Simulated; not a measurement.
# One crystal, many levels of theory: TeMoS (2H monolayer (Janus)), part 2 of 2

Aim: the gap of TeMoS (2H monolayer (Janus)) at several levels of theory on one structure, with the time that each takes.

Density functionals, hybrids and G0W0, plane waves, PAW. Known limits of the many-body steps: finite bands, screening cutoff and k mesh; no spin-orbit coupling in G0W0; screening cutoff under 40 eV in some runs; crude mesh.

So far. Step 5 (PBE0 on the 6×6×1 mesh): Over mesh and listed points the gap is 2.132 eV, from k = Γ to k = (0.333, 0.333, 0.000). The least direct gap found is 2.497 eV, at k = (0.333, 0.333, 0.000). PBE0 against HSE06: 2.132 − 1.459 = +0.673 eV, with the same mesh, files and cutoff, and both edges at the same k points. Step 6 (G0W0@PBE, 9×9×1 mesh, 771 empty bands, screening to 110 …): Over all 12 irreducible mesh points the G0W0 gap is 1.718 eV, from k = Γ to k = (0.333, 0.333, 0.000).

In doubt: masses and optical values from hybrid runs of this build are listed as unsure (step 7), which bears on the screening that GW takes from such a start.

## 7. G0W0@HSE06, 9×9×1 mesh, 358 empty bands, screening to 66 eV

This step: G0W0 on HSE06, plane waves, PAW.

input.yaml

```yaml
crystal:
  lattice:
    - [3.3671754282, 0.0, 0.0]
    - [-1.6835877141, 2.9160594598, 0.0]
    - [0.0, 0.0, 30.0]
  atoms:
    - { symbol: Mo, position: [0.3333333333, 0.6666666667, 0.5072013274] }
    - { symbol: S, position: [0.6666666667, 0.3333333333, 0.5562519844] }
    - { symbol: Te, position: [0.6666666667, 0.3333333333, 0.4437480156] }
  periodic: [true, true, false]
kpoints:
  mp_grid: { grid: [9, 9, 1] }
hamiltonian:
  xc: hse06
scf:
  occupations: { method: fixed }
gw:
  n_empty_bands: 358
  ecut_chi: 66.0
  qp_bands: [v2, c2]
  qp_kpoints: band_edges
  screening: { model: contour_deformation }
```

Launch:

```bash
dft run input.yaml --threads 3 --pin off --max-ram 92160MiB --backend cuda --events-out ev --progress --plain --runs-dir out --devices 1 --max-vram 13GiB
```

Numbers of over 12 decimals in the logs are rounded to 6 here.

Output:

```text
GPUs: using 1 of 1 available (devices: 1).
[...]
GPU FFT provider: cuFFT
GPU libraries: cuBLAS 13.8.2, cuFFT 12.4.0, cuSOLVER 12.3.4
Crystal: 3 atoms, lattice volume = 294.567 Å³
Basis set: ecut = 420 eV, 5825 PW (Γ)
Bands: 22, of which v1, the nominal top of the filled ones, is band 18 counted from 1 (17 counted from 0)
Symmetry: 6 space group operations
[...]
k-points: 12 of 81 (time reversal used)
[...]
1    19     -2.6264   -13.0512    -3.6512   -17.1603  0.7377    -2.1616    -2.1685  root
     1    20     -2.3225   -12.5609    -3.6972   -16.6698  0.7321    -1.9041    -1.9108  root
[...]
11    17     -7.9507   -18.7917     2.0925   -16.8949  0.7183    -7.7560    -7.7549  root
    11    18     -5.8925   -18.1911     0.2983   -18.1079  0.7359    -5.6781    -5.6774  root
    11    19     -4.0590   -15.5218    -3.3545   -19.4684  0.7289    -3.4586    -3.4669  root
    11    20     -2.8297   -12.9641    -3.7201   -17.1642  0.7393    -2.3427    -2.3497  root
[key lines of the parts left out:]
Free energy (F): -12846.438970 eV
Fermi energy:    -5.517037 eV
```

Wall time 2 min (1 × NVIDIA H100 80GB HBM3 (shared by 6 runs) with 3 threads of AMD EPYC 7R13 (Zen 3), shared host); peak memory 2.6 GiB; 2.2 min of CPU time.

Numbers from this step:

* bands summed: 376
* plane waves in the screening matrix: 351
* G0W0 gap over the corrected points: 1.887 eV
* k of the valence top: 0, 0, 0
* k of the conduction bottom: 0.3333, 0.3333, 0
* starting gap on the mesh: 1.458 eV
* Z at the valence top: 0.7353
* Z at the conduction bottom: 0.7289
* least direct G0W0 gap over the corrected points: 2.210 eV

Over all 12 irreducible mesh points the G0W0 gap is 1.887 eV, from k = Γ to k = (0.333, 0.333, 0.000). The HSE06 gap of this run on the mesh is 1.458 eV. The two states that bound the G0W0 gap lie that far apart at the start, so the correction of the gap is 1.887 − 1.458 = +0.429 eV. G0W0@HSE06 against G0W0@PBE with 376 bands (a further run, in the table below): 1.887 − 1.712 = +0.175 eV, with the same mesh, files and cutoffs, and both edges at the same k points.

## 8. All levels together

Each gap is the least one over the points named; times are wall times on shared hosts, not benchmarks. A G0W0 time includes the run's own self-consistent start. Runs with listed points see these and the mesh alone, so an edge that moves elsewhere is missed. Rows marked * are further runs, not shown as steps, whose inputs differ from the G0W0 step on the same start in the columns given; solver thresholds can differ too.

```csv
level,mesh,"files, cutoff","bands summed, screening",points,gap (eV),valence top,conduction bottom,least direct gap (eV),time
PBE,6×6×1,"soft_2 PAW, 420 eV",-,mesh and path,1.000,Γ,"(0.333, 0.333, 0.000)",1.401,10 s
PBE+SOC,9×9×1,"soft_2 PAW, 420 eV",-,mesh and path,0.981,"(0.050, 0.000, 0.000)","(0.333, 0.333, 0.000)",1.289,18 s
HSE06,6×6×1,"soft_2 PAW, 420 eV",-,mesh and listed points,1.459,Γ,"(0.333, 0.333, 0.000)",1.837,39 s
PBE0,6×6×1,"soft_2 PAW, 420 eV",-,mesh and listed points,2.132,Γ,"(0.333, 0.333, 0.000)",2.497,35 s
G0W0@PBE*,9×9×1,"soft_2 PAW, 420 eV","144, 33 eV",all 12 irreducible mesh points,1.749,Γ,"(0.333, 0.333, 0.000)",2.011,33 s
G0W0@PBE*,9×9×1,"soft_2 PAW, 420 eV","376, 66 eV",all 12 irreducible mesh points,1.712,Γ,"(0.333, 0.333, 0.000)",2.005,71 s
G0W0@PBE,9×9×1,"soft_2 PAW, 420 eV","789, 110 eV",all 12 irreducible mesh points,1.718,Γ,"(0.333, 0.333, 0.000)",2.007,5.1 min
G0W0@PBE*,3×3×1,"soft_2 PAW, 420 eV","376, 66 eV",all 3 irreducible mesh points,1.612,Γ,"(0.333, 0.333, 0.000)",1.871,18 s
G0W0@PBE*,6×6×1,"soft_2 PAW, 420 eV","376, 66 eV",all 7 irreducible mesh points,1.701,Γ,"(0.333, 0.333, 0.000)",1.998,42 s
G0W0@HSE06,9×9×1,"soft_2 PAW, 420 eV","376, 66 eV",all 12 irreducible mesh points,1.887,Γ,"(0.333, 0.333, 0.000)",2.210,2 min
```

## 9. Summary of results

```
PBE, over mesh and path                                          : 1.000 eV
PBE+SOC, over mesh and path                                      : 0.981 eV
HSE06, over mesh and listed points                               : 1.459 eV
PBE0, over mesh and listed points                                : 2.132 eV
G0W0@PBE (789 bands, 9×9×1), over all 12 irreducible mesh points : 1.718 eV
G0W0@HSE06, over all 12 irreducible mesh points                  : 1.887 eV
known limits                                                     : finite bands, screening cutoff and k mesh; no spin-orbit coupling in G0W0; screening cutoff under 40 eV in some runs; crude mesh
```

The rows run from 0.981 eV (PBE+SOC) to 2.132 eV (PBE0). They differ in mesh, bands and screening cutoff of G0W0 and the points over which the gap was sought as well as in level, so only pairs that share these are like for like. HSE06 against PBE: 1.459 − 1.000 = +0.459 eV, with the same mesh, files and cutoff, and both edges at the same k points. PBE0 against HSE06: 2.132 − 1.459 = +0.673 eV, with the same mesh, files and cutoff, and both edges at the same k points. G0W0@HSE06 against G0W0@PBE with 376 bands: 1.887 − 1.712 = +0.175 eV, with the same mesh, files and cutoffs, and both edges at the same k points. G0W0@PBE (789 bands, 9×9×1) moves the gap of its own start on the mesh by 1.718 − 1.000 = +0.718 eV, between the same two levels. Both edges that PBE shows over mesh and path lie at k points where levels were corrected. Levels at other points were not corrected, so a lower G0W0 gap elsewhere in the zone is not ruled out. G0W0@HSE06 moves the gap of its own start on the mesh by 1.887 − 1.458 = +0.429 eV, between the same two levels. Both edges that HSE06 shows over mesh and listed points lie at k points where levels were corrected. Levels at other points were not corrected, so a lower G0W0 gap elsewhere in the zone is not ruled out. What spin-orbit coupling does to the G0W0 levels was not computed, so no sum with the G0W0 gap is formed. For G0W0@PBE: from 144 bands and 33 eV to 789 bands and 110 eV the gap moves by 1.718 − 1.749 = −0.031 eV (rung by rung 1.749, 1.712, 1.718 eV); bands and screening cutoff rise together, so their parts are not told apart. The gap turns back along the series (1.749, 1.712, 1.718 eV), so no line is drawn and the limit is not known. The other G0W0 rows are shown at one basis each (376 bands), so their distance from the limit is not known here. With the 3×3×1 mesh in place of the 9×9×1 mesh and all else as in the G0W0@PBE row with 376 bands, the gap differs by 1.612 − 1.712 = −0.100 eV, and that of the start by 1.031 − 1.000 = +0.031 eV. With the 6×6×1 mesh in place of the 9×9×1 mesh and all else as in the G0W0@PBE row with 376 bands, the gap differs by 1.701 − 1.712 = −0.011 eV, and that of the start by 1.000 − 1.000 = +0.000 eV. The G0W0 runs are scalar-relativistic. G0W0 is shown with one set of atomic data (soft_2 PAW), so the error from the files is not known here. A screening cutoff under 40 eV is crude: G0W0@PBE with 144 bands at 33 eV. The 3×3×1 mesh is crude for this cell: the images of its supercell lie only 10 Å apart.

[Paths, hosts, dates, memory and timing lines, banners, echoed tables and standing remarks are left out of the program output.]

[Logs are printed without paths, hosts, clocks, repeated set-up lines and the standing remarks that a program may print on its own settings, such as how far it seeks lower states.]

[Runs of the session that timed out or met a known fault of the program may be left out.]

[Cells called generated may have been cut or substituted from an entry of the Crystallography Open Database or the Materials Project.]

[Hosts, paths, dates, database ids (printed as entryN), source tags and the programs' standing remarks are cut or masked in the printed files.]
